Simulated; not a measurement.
```cif
data_al7cu
_symmetry_space_group_name_H-M 'P 1'
_symmetry_Int_Tables_number 1
_cell_length_a 5.7276
_cell_length_b 2.8638
_cell_length_c 23.5510
_cell_angle_alpha 90.000
_cell_angle_beta 90.000
_cell_angle_gamma 90.000
_cell_volume 386.30
loop_
_atom_site_label
_atom_site_type_symbol
_atom_site_fract_x
_atom_site_fract_y
_atom_site_fract_z
_atom_site_occupancy
Al1 Al 0.25000 0.50000 0.36092 1
Al2 Al 0.75000 0.50000 0.36092 1
Al3 Al 0.00000 0.00000 0.44690 1
Al4 Al 0.50000 0.00000 0.44690 1
Al5 Al 0.24418 0.50000 0.53542 1
Al6 Al 0.75582 0.50000 0.53542 1
Al7 Al 0.00000 0.00000 0.62164 1
Cu8 Cu 0.50000 0.00000 0.59840 1
_calc_subject 'Simulated STM of Al(100)-(2x1)-Cu surface alloy'
_calc_method 'plane-wave DFT, PBE-D3(BJ), built-in PAW; Tersoff-Hamann images (and 3 further levels or steps)'
_calc_program 'unnamed code'
_calc_settings_of_one_run 'cutoff 420 eV, 10×20×1 k-mesh, Fermi-Dirac occupations, smearing width 0.05 eV, surface Al(100)-(2x1)-Cu surface alloy, biases (-0.05, -0.4, -1.2, 0.05, 0.4, 1.2) V, heights (3, 4.5) Å'
_calc_cost '6 runs, 18 min in all on 2 threads of Arm Neoverse N1, shared host (the runs of this entry)'
_calc_notes 'The program’s warnings: xc potential rough in thin density. Windows of 0.1 eV or less hold few states of the mesh, so their images are sensitive to sampling. The in-plane cell was held at the value typed in, not relaxed.'
_calc_work_function '4.39 eV'
_calc_filled_states_sample_bias_minus_0p05_v_setpoint_the_mean_density_at_3_a 'corrugation 0.86 Å, highest over Al'
_calc_filled_states_sample_bias_minus_0p05_v_setpoint_the_mean_density_at_4p5_a 'corrugation 0.64 Å, highest over Al'
_calc_filled_states_sample_bias_minus_0p4_v_setpoint_the_mean_density_at_3_a 'corrugation 0.76 Å, highest over Al'
_calc_filled_states_sample_bias_minus_0p4_v_setpoint_the_mean_density_at_4p5_a 'corrugation 0.46 Å, highest over Al'
_calc_filled_states_sample_bias_minus_1p2_v_setpoint_the_mean_density_at_3_a 'corrugation 0.76 Å, highest over Al'
_calc_filled_states_sample_bias_minus_1p2_v_setpoint_the_mean_density_at_4p5_a 'corrugation 0.47 Å, highest over Al'
_calc_empty_states_sample_bias_plus_0p05_v_setpoint_the_mean_density_at_3_a 'corrugation 0.78 Å, highest over Al'
_calc_empty_states_sample_bias_plus_0p05_v_setpoint_the_mean_density_at_4p5_a 'corrugation 0.67 Å, highest over Al'
_calc_empty_states_sample_bias_plus_0p4_v_setpoint_the_mean_density_at_3_a 'corrugation 0.40 Å, highest over Al'
_calc_empty_states_sample_bias_plus_0p4_v_setpoint_the_mean_density_at_4p5_a 'corrugation 0.17 Å, highest over Al'
_calc_empty_states_sample_bias_plus_1p2_v_setpoint_the_mean_density_at_3_a 'corrugation 0.36 Å, highest over Al'
_calc_empty_states_sample_bias_plus_1p2_v_setpoint_the_mean_density_at_4p5_a 'corrugation 0.11 Å, highest over Al'
```

[Logs are printed without paths, hosts, clocks, repeated set-up lines and the standing remarks that a program may print on its own settings, such as how far it seeks lower states.]

[Hosts, paths, dates, database ids (printed as entryN), source tags and the programs' standing remarks are cut or masked in the printed files.]
